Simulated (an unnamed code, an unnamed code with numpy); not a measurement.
# Band extrema and thermoelectric coefficients of InP (3C polytype, cell built by hand), part 2 of 2

Wanted: the gap, valleys, effective masses and constant-relaxation-time transport of InP (3C polytype, cell built by hand).

unnamed code; DFT r2SCAN, scalar-relativistic, plane waves, PAW; PAW set soft_1.

So far, gap on the ground-state mesh (eV): step 2 (a first look on a coarse mesh) 1.14; step 3 (relaxing cell and atoms, k-mesh 8×8×8, smearing width 0.02 eV) 1.02. The relaxed cell has a = 5.908 Å (conventional setting).

### 6. Curvature at the band edges

The curvature is taken from levels at small steps around each extremum, in 13 directions and at two step lengths.

Input file input.yaml:

```yaml
crystal:
  lattice:
    - [0.0, 2.9538436906, 2.9538436906]
    - [2.9538436906, 0.0, 2.9538436906]
    - [2.9538436906, 2.9538436906, 0.0]
  atoms:
    - { symbol: In, position: [0.0, 0.0, 0.0] }
    - { symbol: P, position: [0.75, 0.75, 0.75] }
kpoints:
  mp_grid: { grid: [8, 8, 8] }
hamiltonian:
  xc: r2scan
  pseudopotentials: { kind: paw, paw: { folder: soft_1 } }
scf:
  occupations: { method: gaussian, width: 0.01 }
  n_extra_bands: 8
output:
  eigenvalues: true
  eigenstates:
    kpoints:
      - [0.0, 0.0, 0.0]
      - [0.0, 0.003760951, 0.003760951]
      - [0.003760951, 0.0, 0.003760951]
      - [0.003760951, 0.003760951, 0.0]
      - [0.002659394, 0.002659394, 0.005318787]
      - [-0.002659394, 0.002659394, 0.0]
      - [0.002659394, 0.005318787, 0.002659394]
      - [-0.002659394, 0.0, 0.002659394]
      [... 151 more points cut here ...]
checkpoint:
  read: start.run
  write: ck
  compress: false
  write_wavefunctions: false
  write_every: 100000
```

Run with:

```sh
$ dft run input.yaml --threads 4 --pin off --max-ram 9216MiB --backend cpu --events-out ev --progress --plain --runs-dir out
```

Numbers of over 12 decimals in the logs are rounded to 6 here.

Output:

```text
[...]
Crystal: 2 atoms, lattice volume = 51.546 Å³
Basis set: ecut = 500 eV, 1363 PW (Γ), exchange–correlation on 128×128×128 points (64 copies of the dense FFT grid, shifted against one another)
Bands: 17, of which v1, the nominal top of the filled ones, is band 9 counted from 1 (8 counted from 0)
Symmetry: 24 space group operations
[...]
k-points: 29 of 512 (time reversal used)
[...]
SCF iter   3: F=-6371.800515 eV  HF=-6371.800515 eV  |F-HF|=1.70e-9  |Δ(HF+E_count)|=   2.83e-9  Δρ=2.57e-6  dr2=2.21e-9  dr2_τ=1.42e-10  ethr=4.64e-11  ⟨swp⟩=1.0  Hψ=1298  notcnv=0
SCF 1 converged in 3 iterations: F = -6371.800515 eV  dr2 = 2.21e-9
[...]
SCF converged after 3 iterations
Free energy (F): -6371.800515 eV
[...]
Internal energy: -6371.800515 eV  (E = F + TS)
E sigma→0 (E₀):  -6371.800515 eV
Fermi energy:    7.063448 eV
[...]
--- Band table (eV; the first three rows and the last of 29) ---
  k-point 0: bands = [... 5 lower, -5.2816, 6.5525, 6.5525, 6.5525, 7.5743, 10.9771, 10.9771, 10.9771, ... 4 higher]
  k-point 1: bands = [... 5 lower, -5.1007, 5.0545, 6.3685, 6.3685, 8.4851, 11.1256, 11.2566, 11.2566, ... 4 higher]
  k-point 2: bands = [... 5 lower, -4.5977, 3.1134, 5.9975, 5.9975, 8.6483, 11.6835, 11.6835, 12.2290, ... 4 higher]
  k-point 28: bands = [... 5 lower, -2.8361, 0.9390, 3.5924, 3.6573, 11.1221, 11.2363, 12.5240, 13.1259, ... 4 higher]
```

Elapsed: 11 s, on 4 threads of Intel Xeon at 2.50GHz (Skylake/Cascade Lake), shared host; peak memory 0.47 GiB.

This step gave:

```yaml
gap: 1.022 eV
least_direct_gap_at_the_extrema: 1.022 eV
```

Principal masses from central differences at 0.008 and 0.03 1/Å; none where several bands meet, where no mass tensor could be fitted or where the gap at the point is too small for a parabola. Band extrema:

| band | point | k1 | k2 | k3 | valleys in the zone | degeneracy | E - E_VBM (eV) | direct gap there (eV) | m1 (m_e) | m2 (m_e) | m3 (m_e) | DOS mass of one valley (m_e) | conductivity mass (m_e) | non-parabolicity (1/eV) |
| --- | --- | --- | --- | --- | --- | --- | --- | --- | --- | --- | --- | --- | --- | --- |
| conduction | Γ | 0 | 0 | 0 | 1 | 1 | 1.022 | 1.022 | 0.0727 | 0.0727 | 0.0727 | 0.0727 | 0.0727 | 1.1 |
| conduction | L | 0 | 0 | -0.5 | 4 | 1 | 1.794 | 2.767 | 0.145 | 0.145 | 2.06 | 0.351 | 0.21 | - |
| valence | Γ | 0 | 0 | 0 | 1 | 3 | 0 | 1.022 | - | - | - | - | - | - |

Cartesian directions of the cell. Directional masses, by row:

| band | point | branch from the edge | offset from the edge (eV) | m along 100 (m_e) | m along 010 (m_e) | m along 001 (m_e) | m along 110 (m_e) | m along 101 (m_e) | m along 011 (m_e) | m along 111 (m_e) |
| --- | --- | --- | --- | --- | --- | --- | --- | --- | --- | --- |
| conduction | Γ | 1 | 0 | 0.0727 | 0.0727 | 0.0727 | 0.0727 | 0.0727 | 0.0727 | 0.0728 |
| conduction | L | 1 | 0 | 0.21 | 0.21 | 0.21 | 0.381 | 0.145 | 0.145 | 0.161 |
| valence | Γ | 1 | 0 | 0.438 | 0.438 | 0.438 | 2.56 | 2.56 | 2.56 | 0.98 |
| valence | Γ | 2 | 0 | 0.438 | 0.438 | 0.438 | 0.438 | 0.438 | 0.438 | 0.98 |
| valence | Γ | 3 | 0 | 0.0723 | 0.0723 | 0.0723 | 0.0636 | 0.0636 | 0.0636 | 0.0612 |

Band alignment, in eV, zero at the valence-band maximum:

|  | energy (eV) |
| --- | --- |
| conduction Γ | 1.02 |
| conduction L | 1.79 |
| valence Γ | 0.00 |
| valence Γ | 0.00 |
| valence Γ | 0.00 |

The refined gap is 1.022 eV, within a few meV of the value on the ground-state mesh. The valence top is threefold here, which spin–orbit coupling would split.

### 7. Transport from the interpolated bands

Boltzmann transport with one relaxation time: doping only moves the chemical potential, and τ drops out of the Seebeck and Hall coefficients.

This step: DFT r2SCAN, scalar-relativistic, plane waves, PAW; PAW set soft_1 (unnamed code with numpy post-processing).

Numbers from this step:

| Item | Value |
| --- | --- |
| hole density-of-states mass at 300 K | 1.36 m_e, all valleys |
| electron density-of-states mass at 300 K | 0.0807 m_e, all valleys; rough where light |
| gap used | 1.022 eV |

Rigid bands, constant relaxation time; rows that the mesh does not resolve are left out; x, y and z agree. Transport, by row, the first 40 of 42 rows:

| T (K) | doping (cm^-3, + holes) | mu - E_VBM (eV) | S x (uV/K) | sigma/tau x (1/(Ω m s)) | kappa_e/tau x (W/(m K s)) | S² sigma/tau x (W/(m K² s)) | R_H, B along z (cm³/C) | Lorenz number (1e-8 V²/K²) | conductivity mass (m_e) | minority/majority carriers | mean S with tau ~ 1/DOS (uV/K) |
| --- | --- | --- | --- | --- | --- | --- | --- | --- | --- | --- | --- |
| 300 | -1.00e21 | 2.046 | -36.1 | 9.66e19 | 7.22e14 | 1.26e11 | -0.00498 | 2.49 | 0.292 | 1.70e-36 | 5.1 |
| 300 | -3.00e20 | 1.854 | -47.1 | 3.23e19 | 2.55e14 | 7.18e10 | -0.018 | 2.63 | 0.262 | 9.40e-33 | 32 |
| 300 | -1.00e20 | 1.619 | -17.3 | 1.42e19 | 1.04e14 | 4.22e9 | -0.0604 | 2.44 | 0.199 | 2.50e-28 | 3.8 |
| 300 | -3.00e19 | 1.358 | -31.8 | 6.24e18 | 4.48e13 | 6.29e9 | -0.207 | 2.39 | 0.136 | 2.10e-23 | -15.5 |
| 300 | 1.00e17 | 0.1548 | 755.4 | 5.72e15 | 3.27e10 | 3.27e9 | 73.7 | 1.9 | 0.492 | 1.60e-14 | 693.1 |
| 300 | 1.00e18 | 0.0951 | 557.1 | 5.73e16 | 3.27e11 | 1.78e10 | 7.36 | 1.9 | 0.492 | 1.60e-16 | 495.2 |
| 300 | 3.00e18 | 0.0663 | 462.8 | 1.72e17 | 9.81e11 | 3.69e10 | 2.45 | 1.9 | 0.491 | 1.70e-17 | 401.5 |
| 300 | 1.00e19 | 0.0337 | 360.4 | 5.77e17 | 3.27e12 | 7.49e10 | 0.727 | 1.89 | 0.489 | 1.40e-18 | 301.3 |
| 300 | 3.00e19 | 0.0014 | 268.9 | 1.75e18 | 9.85e12 | 1.27e11 | 0.236 | 1.87 | 0.482 | 1.40e-19 | 216.2 |
| 300 | 1.00e20 | -0.0423 | 172.7 | 6.01e18 | 3.37e13 | 1.79e11 | 0.0662 | 1.87 | 0.469 | 7.60e-21 | 137.1 |
| 300 | 3.00e20 | -0.104 | 93.1 | 1.82e19 | 1.12e14 | 1.58e11 | 0.0204 | 2.06 | 0.464 | 2.30e-22 | 69.3 |
| 300 | 1.00e21 | -0.2358 | 44 | 5.53e19 | 3.93e14 | 1.07e11 | 0.00564 | 2.37 | 0.509 | 4.30e-25 | 24.1 |
| 600 | -1.00e21 | 2.029 | -71.2 | 9.45e19 | 1.40e15 | 4.79e11 | -0.00498 | 2.47 | 0.298 | 1.10e-18 | 2.8 |
| 600 | -3.00e20 | 1.83 | -82.9 | 3.23e19 | 5.80e14 | 2.22e11 | -0.0181 | 3 | 0.262 | 1.80e-16 | 50.9 |
| 600 | -1.00e20 | 1.606 | -43.2 | 1.40e19 | 2.30e14 | 2.61e10 | -0.061 | 2.74 | 0.201 | 4.10e-14 | 11 |
| 600 | -3.00e19 | 1.346 | -62.2 | 6.05e18 | 8.32e13 | 2.34e10 | -0.21 | 2.29 | 0.14 | 2.10e-11 | -19.4 |
| 600 | -1.00e19 | 1.187 | -107.5 | 2.48e18 | 3.12e13 | 2.86e10 | -0.634 | 2.1 | 0.114 | 1.30e-9 | -50.7 |
| 600 | -1.00e18 | 1.001 | -268.4 | 2.87e17 | 3.19e12 | 2.07e10 | -6.33 | 1.85 | 0.0981 | 4.90e-7 | -212.7 |
| 600 | -1.00e17 | 0.8735 | -462 | 2.93e16 | 3.19e11 | 6.25e9 | -63.3 | 1.81 | 0.0963 | 5.70e-5 | -406.6 |
| 600 | 1.00e17 | 0.3686 | 836.4 | 5.88e15 | 6.61e10 | 4.11e9 | 63.9 | 1.87 | 0.479 | 5.80e-5 | 746.2 |
| 600 | 1.00e18 | 0.2494 | 638.7 | 5.88e16 | 6.14e11 | 2.40e10 | 6.4 | 1.74 | 0.48 | 5.80e-7 | 591.7 |
| 600 | 3.00e18 | 0.1923 | 544.1 | 1.76e17 | 1.84e12 | 5.22e10 | 2.13 | 1.74 | 0.479 | 6.40e-8 | 497.7 |
| 600 | 1.00e19 | 0.1292 | 440.6 | 5.88e17 | 6.16e12 | 1.14e11 | 0.638 | 1.75 | 0.479 | 5.70e-9 | 394.7 |
| 600 | 3.00e19 | 0.0697 | 346.6 | 1.76e18 | 1.86e13 | 2.12e11 | 0.211 | 1.76 | 0.479 | 6.00e-10 | 302.2 |
| 600 | 1.00e20 | -0.0016 | 245.4 | 5.89e18 | 6.36e13 | 3.55e11 | 0.0621 | 1.8 | 0.478 | 4.50e-11 | 204.5 |
| 600 | 3.00e20 | -0.0836 | 158.5 | 1.75e19 | 2.02e14 | 4.39e11 | 0.0199 | 1.93 | 0.483 | 3.10e-12 | 121.7 |
| 600 | 1.00e21 | -0.2261 | 85.1 | 5.47e19 | 7.22e14 | 3.96e11 | 0.00554 | 2.2 | 0.515 | 5.90e-14 | 52.7 |
| 900 | -3.00e20 | 1.792 | -115.2 | 3.20e19 | 9.38e14 | 4.24e11 | -0.0184 | 3.26 | 0.265 | 7.30e-11 | 48.8 |
| 900 | -1.00e20 | 1.574 | -81.2 | 1.38e19 | 4.07e14 | 9.08e10 | -0.0618 | 3.29 | 0.205 | 3.70e-9 | 10.9 |
| 900 | -3.00e19 | 1.324 | -96.5 | 5.75e18 | 1.25e14 | 5.36e10 | -0.214 | 2.41 | 0.147 | 3.10e-7 | -34 |
| 900 | -1.00e19 | 1.157 | -152.4 | 2.30e18 | 4.32e13 | 5.33e10 | -0.646 | 2.09 | 0.123 | 8.00e-6 | -84.2 |
| 900 | -3.00e18 | 1.026 | -237.8 | 7.52e17 | 1.32e13 | 4.25e10 | -2.15 | 1.95 | 0.112 | 1.40e-4 | -170.6 |
| 900 | -1.00e18 | 0.9283 | -325.8 | 2.58e17 | 4.58e12 | 2.74e10 | -6.44 | 1.97 | 0.109 | 0.0015 | -259.8 |
| 900 | -1.00e17 | 0.7543 | -468.8 | 3.07e16 | 2.27e12 | 6.75e9 | -53.2 | 8.22 | - | 0.13 | -443.9 |
| 900 | 1.00e17 | 0.593 | 304 | 1.03e16 | 5.44e12 | 9.54e8 | -38.6 | 58.5 | - | 0.13 | -589 |
| 900 | 1.00e18 | 0.4246 | 676.7 | 5.78e16 | 1.86e12 | 2.65e10 | 5.7 | 3.58 | 0.488 | 0.0016 | 152.5 |
| 900 | 3.00e18 | 0.3393 | 592.5 | 1.72e17 | 3.06e12 | 6.04e10 | 1.99 | 1.98 | 0.492 | 1.80e-4 | 471 |
| 900 | 1.00e19 | 0.2452 | 490.1 | 5.73e17 | 9.26e12 | 1.38e11 | 0.601 | 1.8 | 0.492 | 1.60e-5 | 436.4 |
| 900 | 3.00e19 | 0.1579 | 396.1 | 1.72e18 | 2.76e13 | 2.69e11 | 0.2 | 1.79 | 0.493 | 1.80e-6 | 348.8 |
| 900 | 1.00e20 | 0.0572 | 294.1 | 5.70e18 | 9.32e13 | 4.93e11 | 0.0593 | 1.82 | 0.494 | 1.40e-7 | 248.6 |

Mean of the diagonal. Table of Seebeck coefficient by p-type doping:

| p-type doping (cm^-3) | 300 K (μV/K) | 600 K (μV/K) | 900 K (μV/K) |
| --- | --- | --- | --- |
| 1.0e17 | 755 | 836 | 304 |
| 1.0e18 | 557 | 639 | 677 |
| 3.0e18 | 463 | 544 | 592 |
| 1.0e19 | 360 | 441 | 490 |
| 3.0e19 | 269 | 347 | 396 |
| 1.0e20 | 173 | 245 | 294 |
| 3.0e20 | 93.1 | 158 | 205 |
| 1.0e21 | 44 | 85.1 | 121 |

Table of density of states by energy, zero at the valence-band maximum; read off at these points:

energy (eV), density of states (states/eV/cell) and a bar:
```
    -1.50       1.65 ##############################
    -1.46       1.67 ##############################
    -1.40       1.55 ############################
    -1.30       1.63 #############################
    -1.20       1.63 #############################
    -1.10       1.56 ############################
    -1.00       1.62 #############################
    -0.90       1.20 ######################
    -0.80       0.95 #################
    -0.70       0.82 ###############
    -0.60       0.64 ############
    -0.50       0.57 ##########
    -0.40       0.45 ########
    -0.30       0.38 #######
    -0.20       0.30 #####
    -0.10       0.21 ####
     0.00       0.02 
     0.10       0.00 
     0.20       0.00 
     0.30       0.00 
     0.40       0.00 
     0.50       0.00 
     0.60       0.00 
     0.70       0.00 
     0.80       0.00 
     0.90       0.00 
     1.00       0.00 
     1.10       0.00 
     1.20       0.00 
     1.30       0.01 
     1.40       0.01 
     1.50       0.01 
     1.60       0.02 
     1.70       0.02 
     1.80       0.04 #
     1.90       0.15 ###
     2.00       0.20 ####
     2.10       0.42 ########
     2.20       0.56 ##########
     2.30       0.63 ###########
     2.40       0.76 ##############
     2.50       0.92 #################
```

The hot, lightly doped rows show conduction by both carriers. Its onset is set by the gap, which a semilocal level does not get right.

Settings: bands on 18×18×18 points, 1247 star functions (5 a point), sums on 108×108×108; no shift of the gap.

The thermal density-of-states mass of electrons, 0.081 mₑ, agrees with 0.073 mₑ from the curvature and the valley count.

### 8. Results

```yaml
gap: 1.022 eV, direct
valence_band_maximum: Γ
conduction_band_minimum: Γ
electron_masses_m: 0.0727, 0.0727, 0.0727
hole_masses_along_100_from_the_top_branch_down_m: 0.438, 0.438, 0.0723
hole_masses_along_111_from_the_top_branch_down_m: 0.98, 0.98, 0.0612
seebeck_coefficient_at_300_k_p_type_1e19_cm_minus3_x_y_z: 360, 360, 360 µV/K
```

InP (3C polytype, cell built by hand) has a direct gap of 1.02 eV at this level, from Γ to Γ, with conductivity masses of 0.073 mₑ (from the curvature) for electrons and 0.49 mₑ (thermal average) for holes. The conduction valley is nearly isotropic. It turns non-parabolic quickly (1.1 per eV), so the mass rises with filling. The valence top is 3-fold degenerate, so holes have several branches whose masses depend on direction. Spin–orbit coupling, left out here, would split a branch off, which lowers the hole density of states and the p-type Seebeck coefficient. At 1e20 cm⁻³ and 300 K the power factor over τ is larger for holes, by a factor of 42; equal relaxation times are assumed, which favours heavy bands. At low doping and high temperature, carriers excited across this gap cut the Seebeck coefficient and raise the Lorenz number. In a two-band k·p picture mₑ/m* = 1 + E_P/E_g, which gives a Kane energy of 13 eV: the mass scales with the gap, so a level that opens the gap makes the electrons heavier. Between 1e17 and 1e18 cm⁻³ the Seebeck coefficient of holes falls by 198 µV/K, the (k/e) ln 10 = 198 µV/K a decade of a non-degenerate gas. The Lorenz number goes from 1.90 there (1.86 for one parabolic band at constant τ) to 2.37 at 1e21 cm⁻³, near the degenerate limit of 2.44, in 1e-8 V²/K². Semilocal functionals usually give gaps that are too small, and light masses that are too light along with them. Spin–orbit coupling is left out, which can shift and split bands of the heavier elements. The PAW files were made for PBE, whichever functional acts on the valence electrons. The cell was built by hand with ideal stacking and relaxed free-standing, without a substrate.

[Launcher and loader lines and one remark on files are left out of these logs.]

[Logs are printed without paths, hosts, clocks, repeated set-up lines and the standing remarks that a program may print on its own settings, such as how far it seeks lower states.]

[Hosts, paths, dates, database ids (printed as entryN), source tags and the programs' standing remarks are cut or masked in the printed files.]
